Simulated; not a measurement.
## Honeycomb SnS monolayer in a perpendicular field

What dipole does a perpendicular field induce in the honeycomb SnS monolayer, and does the gap follow? A positive field points along +c.

Method: plane-wave DFT, PBE-D3(BJ), built-in PAW (set soft_1); PAW set soft_1.

## 1. Set-up

The cell holds 2 atoms: 1 S and 1 Sn. Cell: a = 3.750 Å, b = 3.750 Å, c = 33.960 Å, α = 90.0°, β = 90.0°, γ = 120.0°. Vacuum lies along c.

## 2. Relaxing the slab

The starting cell is a guess, so the in-plane lattice and the atoms are relaxed first, with the slab cut off from its images along the normal.

Contents of input.yaml:

```yaml
crystal:
  lattice:
    - [3.75, 0.0, 0.0]
    - [-1.875, 3.2475952642, 0.0]
    - [0.0, 0.0, 33.9600000013]
  atoms:
    - { symbol: S, position: [0.6666666667, 0.3333333333, 0.4785041225] }
    - { symbol: Sn, position: [0.3333333333, 0.6666666667, 0.5214958775] }
  periodic: [true, true, false]
kpoints:
  mp_grid: { grid: [12, 12, 1] }
hamiltonian:
  xc: pbe
  dispersion: d3bj
  pseudopotentials: { kind: paw, paw: { folder: soft_1 } }
scf:
  occupations: { method: fermi_dirac, width: 0.05 }
  convergence: { dr2_threshold: 1.0e-09 }
relax:
  f_tol: 0.004
  max_steps: 90
  cell: {}
output:
  write_potential: true
  write_density: true
  volumetric_format: npy
```

Run with:

```
dft run input.yaml --threads 2 --pin off --max-ram 3072MiB --backend cpu --events-out ev --progress --plain --runs-dir out
```

Numbers of over 12 decimals in the logs are rounded to 6 here.

Output:

```text
Warning: relax.cell: scf.convergence.dr2_threshold = 1e-9 eV is looser than the 1.52286273832e-10 eV advised for a relaxation that steers and ends on the stress (1e-10 eV for each atom of the cell: 2, times the square of relax.cell.stress_2d_tol = 0.05 N/m over 11.5 Å (the atoms' height at the walk's start and 5 Å past either face), 4.363e-2 GPa, over a crystal's default 0.05). What an SCF threshold leaves in a stress goes as its square root, and in the free energy as the threshold itself, and one threshold admits the most on a small cell: [figures from the program's tests cut] Set scf.convergence.dr2_threshold to 1.52286273832e-10 eV or tighter. [rest of the remark cut]
Engine: dft, aarch64-unknown-linux-gnu
Pseudopotentials: kind: paw
Pseudopotential: S, paw, valence charge 6, recommended cutoff 420 eV (normal), soft_1/S.paw
Pseudopotential: Sn, paw, valence charge 14, recommended cutoff 420 eV (normal), soft_1/Sn.paw
Functional definition: PBE
  parameter kappa = 0.804
  parameter beta = 0.066725
  exchange = pbe_x(kappa = kappa, mu = beta*pi^2/3)
  correlation = pbe_c(beta = beta)
Crystal: 2 atoms, lattice volume = 413.581 Å³
Basis set: ecut = 420 eV, 8117 PW (Γ), exchange–correlation on 54×54×480 points (8 copies of the dense FFT grid, shifted against one another)
Bands: 14, of which v1, the nominal top of the filled ones, is band 10 counted from 1 (9 counted from 0)
Symmetry: 6 space group operations
Space group: P3m1 (ITA 156), of the structure as read, at distance tolerance 7.5e-5 Å
k-points: 19 of 144 (time reversal used)
Non-local potential: S, projectors of the file, l = 0: 2, l = 1: 2, l = 2: 1
Non-local potential: Sn, projectors of the file, l = 0: 2, l = 1: 2, l = 2: 2, l = 3: 1
PAW form: soft (Blöchl's): semilocal exchange-correlation on the pseudo side does not see the compensation charge
PAW one-centre angular grid: S, 110 points (default); XC on 64 Gauss nodes
PAW one-centre angular grid: Sn, 590 points (default); XC on 64 Gauss nodes
Initial density: superposition of atomic densities (neutral atoms: chi_scale 0, normalization atom)
Initial wavefunctions: pseudopotential atomic-orbital guess
Functional: x = pbe(κ = 0.804, μ = 0.219515), c = pbe(β = 0.066725)
SCF iter   1: F=—  HF=-6927.777874 eV  |F-HF|=—  |Δ(HF+E_count)|=         —  Δρ=1.33e-2  dr2=2.26e0  ethr=3.10e-3  ⟨swp⟩=14.6  Hψ=2993  notcnv=0
preconditioner: auto → none  [insulator: Δε(μ)=2.580 eV  Ē_g=9.750 eV  σ=0.050 eV  W_gap=1.00  n_scr=16 (ndim 8)  ℏωp=5.8 eV  f_vac=0.813  D(μ)=0.00/eV (n_scr^D=0)  ε∞_Penn≈1.4]
SCF iter   2: F=—  HF=-6928.767880 eV  |F-HF|=—  |Δ(HF+E_count)|=   9.90e-1  Δρ=1.91e-2  dr2=1.25e1  ethr=3.10e-3  ⟨swp⟩=6.4  Hψ=1016  notcnv=0  recentre
SCF iter   3: F=—  HF=-6927.458706 eV  |F-HF|=—  |Δ(HF+E_count)|=    1.31e0  Δρ=7.02e-3  dr2=6.34e-1  ethr=3.10e-3  ⟨swp⟩=6.0  Hψ=975  notcnv=0
SCF iter   4: F=—  HF=-6927.359129 eV  |F-HF|=—  |Δ(HF+E_count)|=   9.96e-2  Δρ=2.29e-3  dr2=1.31e-2  ethr=3.10e-3  ⟨swp⟩=3.6  Hψ=530  notcnv=0
SCF iter   5: F=—  HF=-6927.361561 eV  |F-HF|=—  |Δ(HF+E_count)|=   2.43e-3  Δρ=6.70e-4  dr2=2.71e-3  ethr=6.53e-5  ⟨swp⟩=3.7  Hψ=662  notcnv=0
SCF iter   6: F=—  HF=-6927.360944 eV  |F-HF|=—  |Δ(HF+E_count)|=   6.17e-4  Δρ=1.66e-4  dr2=8.97e-5  ethr=1.36e-5  ⟨swp⟩=2.9  Hψ=474  notcnv=0
SCF iter   7: F=—  HF=-6927.360949 eV  |F-HF|=—  |Δ(HF+E_count)|=   5.61e-6  Δρ=4.12e-5  dr2=5.95e-6  ethr=4.49e-7  ⟨swp⟩=2.6  Hψ=520  notcnv=0
SCF iter   8: F=—  HF=-6927.360952 eV  |F-HF|=—  |Δ(HF+E_count)|=   3.06e-6  Δρ=1.03e-5  dr2=2.71e-7  ethr=2.97e-8  ⟨swp⟩=3.2  Hψ=554  notcnv=0
SCF iter   9: F=—  HF=-6927.360966 eV  |F-HF|=—  |Δ(HF+E_count)|=   1.36e-5  Δρ=1.43e-6  dr2=6.77e-9  ethr=1.35e-9  ⟨swp⟩=3.4  Hψ=560  notcnv=0
SCF iter  10: F=—  HF=-6927.360966 eV  |F-HF|=—  |Δ(HF+E_count)|=   4.29e-9  Δρ=5.29e-7  dr2=3.70e-9  ethr=5.00e-12  ⟨swp⟩=13.2  Hψ=2102  notcnv=0
SCF iter  11: F=-6927.360966 eV  HF=-6927.360966 eV  |F-HF|=3.64e-11  |Δ(HF+E_count)|=  1.82e-11  Δρ=1.15e-7  dr2=6.61e-11  ethr=5.00e-12  ⟨swp⟩=9.2  Hψ=1693  notcnv=0
SCF 1 converged in 11 iterations: F = -6927.360966 eV  dr2 = 6.61e-11
  greatest PAW one-centre occupation: 0.992 electrons in one spin orbital (limit 2), on the Sn atom at site 1 (counted from 0), in its partial waves of l = 2
relax step   1: F+E_penalty+E_count = -6927.36096602 eV  Δ(F+E_penalty+E_count) = +0.000e0 eV  max|allowed force component| = 1.703e-2 eV/Å  Δτ_max = 0.0000 Å  P = -0.254 N/m  Ω = 413.581 Å³  fix = [c, alpha, beta]  reactions: c -0.000 N/m  (11 SCF iters, accepted)
Crystal: 2 atoms, lattice volume = 411.270 Å³
Basis set: ecut = 420 eV, 8069 PW (Γ), exchange–correlation on 54×54×480 points (8 copies of the dense FFT grid, shifted against one another)
Initial density: handed on by an earlier stage of this run
Initial wavefunctions: those handed on with the density
iter 1 solved again at ethr=2.18e-7 eV; its pass at ethr=3.10e-3 eV (dr2=4.35e-5 eV) is discarded
SCF iter   1: F=—  HF=-6927.361859 eV  |F-HF|=—  |Δ(HF+E_count)|=         —  Δρ=6.58e-5  dr2=4.07e-5  ethr=2.18e-7  ⟨swp⟩=4.9  Hψ=2518  notcnv=0
preconditioner: auto → none  [insulator: Δε(μ)=2.333 eV  Ē_g=9.201 eV  σ=0.050 eV  W_gap=1.00  n_scr=16 (ndim 8)  ℏωp=5.8 eV  f_vac=0.821  D(μ)=0.00/eV (n_scr^D=0)  ε∞_Penn≈1.4]
SCF iter   2: F=—  HF=-6927.361868 eV  |F-HF|=—  |Δ(HF+E_count)|=   8.87e-6  Δρ=5.31e-5  dr2=9.23e-5  ethr=2.04e-7  ⟨swp⟩=2.4  Hψ=363  notcnv=0
SCF iter   3: F=—  HF=-6927.361861 eV  |F-HF|=—  |Δ(HF+E_count)|=   7.04e-6  Δρ=3.99e-5  dr2=4.13e-5  ethr=2.04e-7  ⟨swp⟩=2.6  Hψ=378  notcnv=0
SCF iter   4: F=—  HF=-6927.361857 eV  |F-HF|=—  |Δ(HF+E_count)|=   3.11e-6  Δρ=1.81e-5  dr2=7.59e-6  ethr=2.04e-7  ⟨swp⟩=1.2  Hψ=277  notcnv=0
SCF iter   5: F=—  HF=-6927.361858 eV  |F-HF|=—  |Δ(HF+E_count)|=   8.49e-7  Δρ=3.85e-6  dr2=1.63e-7  ethr=3.79e-8  ⟨swp⟩=2.2  Hψ=315  notcnv=0
SCF iter   6: F=—  HF=-6927.361874 eV  |F-HF|=—  |Δ(HF+E_count)|=   1.60e-5  Δρ=1.34e-6  dr2=8.09e-9  ethr=8.17e-10  ⟨swp⟩=3.8  Hψ=554  notcnv=0
SCF iter   7: F=—  HF=-6927.361874 eV  |F-HF|=—  |Δ(HF+E_count)|=   1.59e-9  Δρ=4.74e-7  dr2=2.42e-9  ethr=4.04e-11  ⟨swp⟩=3.5  Hψ=517  notcnv=0
SCF iter   8: F=-6927.361874 eV  HF=-6927.361874 eV  |F-HF|=2.02e-10  |Δ(HF+E_count)|=  4.26e-10  Δρ=3.18e-7  dr2=4.20e-10  ethr=5.00e-12  ⟨swp⟩=11.2  Hψ=1845  notcnv=0
SCF 2 converged in 8 iterations: F = -6927.361874 eV  dr2 = 4.20e-10
relax step   2: F+E_penalty+E_count = -6927.36187431 eV  Δ(F+E_penalty+E_count) = -9.083e-4 eV  max|allowed force component| = 2.703e-4 eV/Å  Δτ_max = 0.0012 Å  P = -0.170 N/m  Ω = 411.270 Å³  energy of the carried Pulay correction = +2.539e-5 eV  fix = [c, alpha, beta]  reactions: c -0.000 N/m  (8 SCF iters, accepted)
Crystal: 2 atoms, lattice volume = 404.257 Å³
Basis set: ecut = 420 eV, 7961 PW (Γ), exchange–correlation on 54×54×480 points (8 copies of the dense FFT grid, shifted against one another)
iter 1 solved again at ethr=3.64e-6 eV; its pass at ethr=3.10e-3 eV (dr2=7.28e-4 eV) is discarded
SCF iter   1: F=—  HF=-6927.362252 eV  |F-HF|=—  |Δ(HF+E_count)|=         —  Δρ=3.22e-4  dr2=9.65e-4  ethr=3.64e-6  ⟨swp⟩=4.1  Hψ=2623  notcnv=0
preconditioner: auto → none  [insulator: Δε(μ)=2.349 eV  Ē_g=9.235 eV  σ=0.050 eV  W_gap=1.00  n_scr=16 (ndim 8)  ℏωp=5.8 eV  f_vac=0.820  D(μ)=0.00/eV (n_scr^D=0)  ε∞_Penn≈1.4]
SCF iter   2: F=—  HF=-6927.362394 eV  |F-HF|=—  |Δ(HF+E_count)|=   1.42e-4  Δρ=3.31e-4  dr2=2.96e-3  ethr=3.64e-6  ⟨swp⟩=2.8  Hψ=504  notcnv=0  recentre
SCF iter   3: F=—  HF=-6927.362098 eV  |F-HF|=—  |Δ(HF+E_count)|=   2.96e-4  Δρ=1.95e-4  dr2=5.00e-4  ethr=3.64e-6  ⟨swp⟩=3.3  Hψ=577  notcnv=0
SCF iter   4: F=—  HF=-6927.362015 eV  |F-HF|=—  |Δ(HF+E_count)|=   8.30e-5  Δρ=5.68e-5  dr2=8.56e-6  ethr=2.50e-6  ⟨swp⟩=2.3  Hψ=388  notcnv=0
SCF iter   5: F=—  HF=-6927.362015 eV  |F-HF|=—  |Δ(HF+E_count)|=   1.40e-7  Δρ=2.07e-5  dr2=1.22e-6  ethr=4.28e-8  ⟨swp⟩=3.1  Hψ=530  notcnv=0
SCF iter   6: F=—  HF=-6927.362031 eV  |F-HF|=—  |Δ(HF+E_count)|=   1.59e-5  Δρ=5.36e-6  dr2=6.74e-8  ethr=6.11e-9  ⟨swp⟩=2.7  Hψ=531  notcnv=0
SCF iter   7: F=—  HF=-6927.362031 eV  |F-HF|=—  |Δ(HF+E_count)|=   2.44e-8  Δρ=1.27e-6  dr2=6.08e-9  ethr=3.37e-10  ⟨swp⟩=2.9  Hψ=561  notcnv=0
SCF iter   8: F=-6927.362031 eV  HF=-6927.362031 eV  |F-HF|=1.77e-10  |Δ(HF+E_count)|=   1.23e-9  Δρ=3.82e-7  dr2=6.40e-10  ethr=5.00e-12  ⟨swp⟩=12.0  Hψ=1997  notcnv=0
SCF 3 converged in 8 iterations: F = -6927.362031 eV  dr2 = 6.40e-10
relax step   3: F+E_penalty+E_count = -6927.36203119 eV  Δ(F+E_penalty+E_count) = -1.569e-4 eV  max|allowed force component| = 1.032e-1 eV/Å  Δτ_max = 0.0116 Å  P = -0.017 N/m  Ω = 404.257 Å³  energy of the carried Pulay correction = +1.033e-4 eV  fix = [c, alpha, beta]  reactions: c -0.000 N/m  (8 SCF iters, accepted)
[...]
relax step   4: F+E_penalty+E_count = -6927.36229217 eV  Δ(F+E_penalty+E_count) = -2.610e-4 eV  max|allowed force component| = 8.242e-2 eV/Å  Δτ_max = 0.0098 Å  P = +0.147 N/m  Ω = 404.755 Å³  energy of the carried Pulay correction = +9.772e-5 eV  fix = [c, alpha, beta]  reactions: c +0.000 N/m  (8 SCF iters, accepted)
[...]
relax step   5: F+E_penalty+E_count = -6927.36271025 eV  Δ(F+E_penalty+E_count) = -4.181e-4 eV  max|allowed force component| = 1.484e-3 eV/Å  Δτ_max = 0.0030 Å  P = +0.012 N/m  Ω = 406.037 Å³  energy of the carried Pulay correction = +8.339e-5 eV  fix = [c, alpha, beta]  reactions: c +0.000 N/m  (7 SCF iters, accepted)
Basis set: ecut = 420 eV, 7985 PW (Γ), exchange–correlation on 50×50×480 points (8 copies of the dense FFT grid, shifted against one another)
Initial wavefunctions: pseudopotential atomic-orbital guess (no wavefunctions were taken with the density)
iter 1 solved again at ethr=3.05e-6 eV; its pass at ethr=3.10e-3 eV (dr2=6.10e-4 eV) is discarded
SCF iter   1: F=—  HF=-6927.362608 eV  |F-HF|=—  |Δ(HF+E_count)|=         —  Δρ=7.85e-6  dr2=1.34e-7  ethr=3.05e-6  ⟨swp⟩=4.5  Hψ=3826  notcnv=0
eigensolver tolerance schedule: the retry pair's looser diagonalisation over-reported the residual by 4563.67 of it (diagonalisation noise at an unbounded share of the residual, at the tolerance the schedule requests for it); recorded, not acted on — ethr = c·dr2/N_el stays at c = 1.0e-1
preconditioner: auto → none  [insulator: Δε(μ)=2.346 eV  Ē_g=9.242 eV  σ=0.050 eV  W_gap=1.00  n_scr=16 (ndim 8)  ℏωp=5.8 eV  f_vac=0.821  D(μ)=0.00/eV (n_scr^D=0)  ε∞_Penn≈1.4]
SCF iter   2: F=—  HF=-6927.362633 eV  |F-HF|=—  |Δ(HF+E_count)|=   2.46e-5  Δρ=4.09e-6  dr2=7.78e-8  ethr=6.68e-10  ⟨swp⟩=5.2  Hψ=905  notcnv=0
SCF iter   3: F=—  HF=-6927.362633 eV  |F-HF|=—  |Δ(HF+E_count)|=   2.22e-8  Δρ=2.55e-6  dr2=4.25e-8  ethr=3.89e-10  ⟨swp⟩=2.1  Hψ=457  notcnv=0
SCF iter   4: F=—  HF=-6927.362633 eV  |F-HF|=—  |Δ(HF+E_count)|=   7.56e-9  Δρ=1.89e-6  dr2=9.67e-8  ethr=2.12e-10  ⟨swp⟩=3.8  Hψ=534  notcnv=0
SCF iter   5: F=—  HF=-6927.362633 eV  |F-HF|=—  |Δ(HF+E_count)|=   1.05e-8  Δρ=5.43e-7  dr2=1.11e-9  ethr=2.12e-10  ⟨swp⟩=2.5  Hψ=368  notcnv=0
SCF iter   6: F=-6927.362633 eV  HF=-6927.362633 eV  |F-HF|=1.86e-10  |Δ(HF+E_count)|=  3.46e-10  Δρ=2.12e-7  dr2=5.79e-11  ethr=5.00e-12  ⟨swp⟩=17.1  Hψ=2520  notcnv=0
SCF 6 converged in 6 iterations: F = -6927.362633 eV  dr2 = 5.79e-11
relax step   6: F+E_penalty+E_count = -6927.36263300 eV  Δ(F+E_penalty+E_count) = +7.725e-5 eV  max|allowed force component| = 1.396e-3 eV/Å  Δτ_max = 0.0000 Å  P = +0.012 N/m  Ω = 406.037 Å³  fix = [c, alpha, beta]  reactions: c +0.000 N/m  stress off target by 1.17e-2 N/m on what of the cell is left free  SCF on the basis re-selected at this cell (its energy is not comparable with the rows above)  (6 SCF iters)
basis re-selected at this cell: Δ(F+E_penalty+E_count) = +7.725e-5 eV, ΔP = -0.000 N/m vs the last step (what re-selecting the basis moved, of the pressure what is left beyond the Pulay correction that the steps carried, after the strain that the cell walked since its last selection, with what the two solves' SCF thresholds leave and, on support functions, any second-order correction that the steps lacked; it is no measure of the basis error at this ecutwfc). The dense FFT grid was sized anew with the basis: this SCF ran on 25×25×240 points, the steps before it on 27×27×240, so part of this shift can come from that change (see relax.cell in the input reference). [rest of the remark cut]
SCF converged after 6 iterations
Free energy (F): -6927.362633 eV
Harris-Foulkes:  -6927.362633 eV  (|F-HF|=1.86e-10)
Internal energy: -6927.362633 eV  (E = F + TS)
E sigma→0 (E₀):  -6927.362633 eV
Fermi energy:    -4.918909 eV
--- Per-component energies (eV) ---
  E_band       = -367.917348
  E_kinetic    = 271.099775
  E_local      = -23988.794469  (includes V_loc(G=0)·N_el)
  E_nonlocal   = 179.755835
  E_hartree    = 11831.684344
  E_xc         = -213.619369
  E_vxc        = -161.192234  (∫ρ·V_xc dr)
  E_paw        = -4977.288337  (= ΣΔE_a)
  E_vpaw       = -332.155418  (= ΣTr[D̂ρ^β])
  E_aug_tail   = 0.000293  (compensation charges beyond the density's cutoff)
  E_ewald      = 9970.145078
  E_disp       = -0.345782  (pairwise vdW)
  E_smearing   = -0.000000  (= −TS)
  E_closure    = 0.000000  (closes the sum)
  Σ components = -6927.362633   (vs F -6927.362633, Δ=0.00e0)
--- Forces (eV/Å), atoms counted from 1 ---
  atom   1  S     -0.00000000     0.00000000     0.00139719
  atom   2  Sn     0.00000000    -0.00000000    -0.00139541
  max |Σ_I F_I| component: 1.78e-6 eV/Å
--- 2D stress c σ (N/m, compression-positive) ---
        0.011739      -0.000000       0.000000
        0.000000       0.011739      -0.000000
        0.000000      -0.000000       0.000000
  P = ½ c Tr σ = 0.0117 N/m
--- Band table (eV; the first three rows and the last of 19) ---
  k-point 0: bands = [... 6 lower, -11.7321, -6.5229, -6.5229, -6.4262, -3.2272, -0.8624, -0.5097, -0.5097]
  k-point 1: bands = [... 6 lower, -11.6977, -6.9643, -6.6114, -6.3509, -2.9037, -0.9297 (-0.9297°), -0.7242, -0.4525]
  k-point 2: bands = [... 6 lower, -11.6230, -7.7878, -6.8366, -6.2429, -2.5792, -1.4820 (-1.4820°), -0.3775, -0.3620]
  k-point 18: bands = [... 6 lower, -12.0505, -9.4345, -8.0760, -6.4701, -3.6562, -1.9095, -0.3722, 2.3919]
  ° read free of the cell's end (the report's vacuum.weakly_bound_levels)
--- Relaxed structure (5 steps of the walk, 5 accepted, 1 SCFs on fresh bases) ---
  F+E_penalty+E_count = -6927.36263300 eV   max|allowed force component| = 1.396e-3 eV/Å   (the final SCF, on the basis selected at the relaxed cell)
  cell:  # Å, volume = 406.0369 Å³
    - [3.715640, 0, 0]
    - [-1.857820, 3.217838, 0]
    - [0, 0, 33.9600000013]
  atoms:
    - { symbol: S, position: [0.666667, 0.333333, 0.478329] }
    - { symbol: Sn, position: [0.333333, 0.666667, 0.521671] }
```

Run time: 42 s. Hardware: 2 threads of Arm Neoverse V1, shared host; peak memory 0.56 GiB; 80 s of CPU time.

Relaxation path:

```csv
step,energy less that of the first step (eV),largest force component (eV/Å),volume (Å³)
1,0.0000,0.0170,413.58
2,-0.0009,0.0003,411.27
3,-0.0011,0.1032,404.26
4,-0.0013,0.0824,404.75
5,-0.0017,0.0015,406.04
6*,-0.0017,0.0014,406.04
```

Relaxation steps marked * repeat the geometry before them on a plane-wave basis chosen anew for their cell, so energy and pressure can jump there.

The run keeps the 6 symmetry operations that it works with, so distortions that break them were not tested.

```csv
cell as run,before,after,change
a (Å),3.750,3.716,-0.9 %
b (Å),3.750,3.716,-0.9 %
```

Final coordinates:

```xyz
2
Lattice="3.7156 0.0000 0.0000 -1.8578 3.2178 0.0000 0.0000 0.0000 33.9600" Properties=species:S:1:pos:R:3
S     1.8578    1.0726   16.2441
Sn    0.0000    2.1452   17.7159
```

Numbers from this step:

```
gap on the k-mesh : 2.346 eV
```

The lattice constant a goes from 3.750 to 3.716 Å.

(Part 1 of 2 ends here.)

[Logs are printed without paths, hosts, clocks, repeated set-up lines and the standing remarks that a program may print on its own settings, such as how far it seeks lower states.]

[Hosts, paths, dates, database ids (printed as entryN), source tags and the programs' standing remarks are cut or masked in the printed files.]

[Maps of the electrostatic potential energy from the program leave out the sawtooth potential of an applied field or a dipole correction, so their vacuum need not be flat; planar profiles and work functions include it.]
